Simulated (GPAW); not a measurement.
# VI3 monolayer: simulated STM images, part 2 of 2

Aim: Tersoff-Hamann images of VI3 monolayer at several biases.

GPAW 26.7.0; GPAW, PAW setups; layer in a repeated cell with vacuum, relaxation of atoms and in-plane cell (the session's first sound run).

So far. Step 2 (Relaxing the atoms): The relaxation lowered the energy of the cell by 0.225 eV (energies extrapolated to zero smearing; the optimiser's log prints free energies). The largest force left on a free atom is 0.0086 eV/Å.

## Step 3: Plane waves, PBE (continued)

Level of this step: GPAW, PAW setups; slab in vacuum (GPAW).

Local density of states summed over the bias window over a1 and a2. Sample bias -0.5 V, constant height 3.0 Å over the top atom.

Ten even steps from '0' (0.35 × 1e-5 arbitrary) to '9' (7.14 × 1e-5 arbitrary), each cell a mean:
```
00000112346789999876543211100000000
00001123456788887654432211110000000
00001123456677766544332221111000000
00011223445555554433333222221110000
01112233344444443333344433322111000
11122333333333333444555554432211111
22233333333333334456677765443221111
33444444333333345678888876543222222
45555554433334456789999876543333334
67776655433344567899998765433333455
88887654433344567899887654433345667
99987654333344567777766544334456789
99876543333334556666554433334567899
88765433222233444544443333344567899
76543322222223333443333333345567777
54332111111122333333333333344556665
32211111111122333444443333334444443
11100000011223344555544433333333222
00000000112234556666654433322221111
00000000122345678877654432221111000
00000001223567899987654322111000000
00000011235678999987643321110000000
```
Columns: a1 from 0 to 0.971; rows upwards: a2 from 0 to 0.971.

Tip height over the top atom over a1 and a2. Sample bias 0.5 V, constant current at the mean current 3.0 Å over the top atom.

Ten even steps from '_' (2.46 Å) to '@' (3.20 Å), each cell a mean:
```
++++******############%%%%%%@@@@@@@@@@@@%%%%%%######************++++++
++******##############%%%%%%@@@@@@@@%%%%%%########****************++++
********##################%%%%%%%%%%########******############********
************************************************################******
******####****++++++++==============++++++****##################******
##########****++====--::::::::::--==++++**####################********
############**++==--..______..--==++**######%%%%%%##########****######
%%%%%%%%%%##**++==::..____..--==**####%%%%%%%%%%%%######******######%%
%%@@@@%%%%##**++==::....::==++**##%%@@@@@@@@%%%%%%##**********####%%%%
@@@@@@@@%%##**++==------==**##%%%%@@@@@@@@@@%%%%##**++++++**####%%%%@@
@@@@@@@@%%##**++======++**##%%@@@@@@@@@@@@%%%%##**++====++**##%%%%@@@@
@@@@@@%%%%##**++++++****##%%@@@@@@@@@@@@%%%%##++==----==++**##%%@@@@@@
@@@@%%%%####**++****####%%%%@@@@@@@@%%%%##**++--::::::==++**##%%@@@@@@
%%%%%%####********######%%%%%%%%%%%%##**++==::..__..::==++**##%%%%%%%%
%%%%########****##########%%%%####**++==--::______..::==++**####%%%%%%
############******############****++==--::::....::::--==++**##########
##########**********######****++++========--------====++++****########
######**************************++++**********++++++++******##########
##******************######****####################**********##########
****++++********##############%%%%%%%%%%%%%%%%%%########**************
++++++++****##############%%%%%%@@@@@@@@@@@@%%%%######**************++
++++++****############%%%%%%@@@@@@@@@@@@@@@@%%%%####************++++++
```
Columns: a1 from 0 to 0.971; rows upwards: a2 from 0 to 0.971.

Local density of states summed over the bias window over a1 and a2. Sample bias 0.5 V, constant height 3.0 Å over the top atom.

Values in units of 1e-5 arbitrary, 12 rows by 16 columns, each cell a mean:
```
1.2 1.3 1.4 1.5 1.6 1.8 2.2 2.4 2.2 1.9 1.6 1.4 1.3 1.3 1.2 1.2
1.3 1.3 1.4 1.4 1.4 1.5 1.6 1.6 1.5 1.4 1.3 1.4 1.4 1.4 1.3 1.2
1.3 1.4 1.3 1.2 1.0 0.9 0.9 0.9 1.0 1.2 1.4 1.5 1.6 1.5 1.4 1.3
1.5 1.6 1.4 1.0 0.7 0.6 0.6 0.9 1.2 1.6 1.7 1.6 1.5 1.4 1.4 1.4
2.0 2.0 1.6 1.0 0.7 0.6 1.0 1.5 2.0 2.2 2.0 1.6 1.3 1.3 1.5 1.8
2.5 2.2 1.6 1.1 0.9 1.1 1.6 2.2 2.5 2.3 1.7 1.2 1.0 1.3 1.7 2.3
2.4 1.9 1.4 1.1 1.2 1.6 2.0 2.3 2.2 1.7 1.1 0.8 0.9 1.3 1.9 2.4
1.9 1.6 1.4 1.3 1.4 1.7 1.8 1.8 1.4 1.0 0.6 0.6 0.8 1.3 1.8 2.0
1.6 1.5 1.4 1.4 1.4 1.5 1.4 1.2 0.9 0.7 0.6 0.7 0.9 1.3 1.5 1.6
1.5 1.4 1.3 1.3 1.4 1.4 1.3 1.2 1.1 1.1 1.1 1.1 1.2 1.3 1.4 1.5
1.3 1.2 1.3 1.4 1.4 1.5 1.5 1.7 1.9 1.9 1.7 1.5 1.4 1.4 1.4 1.4
1.1 1.2 1.3 1.5 1.6 1.7 2.0 2.4 2.5 2.2 1.8 1.5 1.4 1.3 1.2 1.2
```
Columns: a1 from 0 to 0.971; rows upwards: a2 from 0 to 0.971.

The potential is flat to 4.2e-5 eV/Å where it is read, so the vacuum is wide enough.

## Step 4: Outcome

| Quantity | Value |
| --- | --- |
| work function, both faces | 5.32 eV |
| dipole along the normal | 0.0015 e Å, near the numerical noise |
| corrugation at -0.5 V | 1.72 Å |
| corrugation at 0.5 V | 0.745 Å |

In words: The corrugation at constant current is largest at -0.5 V, where the tip height varies by 1.7 Å over the cell. Negative sample bias images filled states, positive bias empty ones. The images are of Tersoff-Hamann type: an s-wave tip, no tip-sample forces, heights closer than in a microscope. The small printed dipole stands for a step of -6.1 meV from the lower to the upper face, and the probes find -4.0 meV; values this small are near the numerical noise of both. One magnetic start was tried; another order may lie lower. The layer's cell and atoms come from the relaxation; spin-orbit coupling and temperature are left out.

What the underlying runs cost (GPAW, PBE, spin-polarised, VI3, 8 atoms, k-mesh 6×6), all on 1 thread of Arm Neoverse V1, shared host:

| run | cutoff | wall time |
| --- | --- | --- |
| relaxation | 600 eV | 1.7 h |
| whole script | 400 eV | 30 min |

[Logs are printed without paths, hosts, clocks, repeated set-up lines and the standing remarks that a program may print on its own settings, such as how far it seeks lower states.]

[Hosts, paths, dates, database ids (printed as entryN), source tags and the programs' standing remarks are cut or masked in the printed files.]
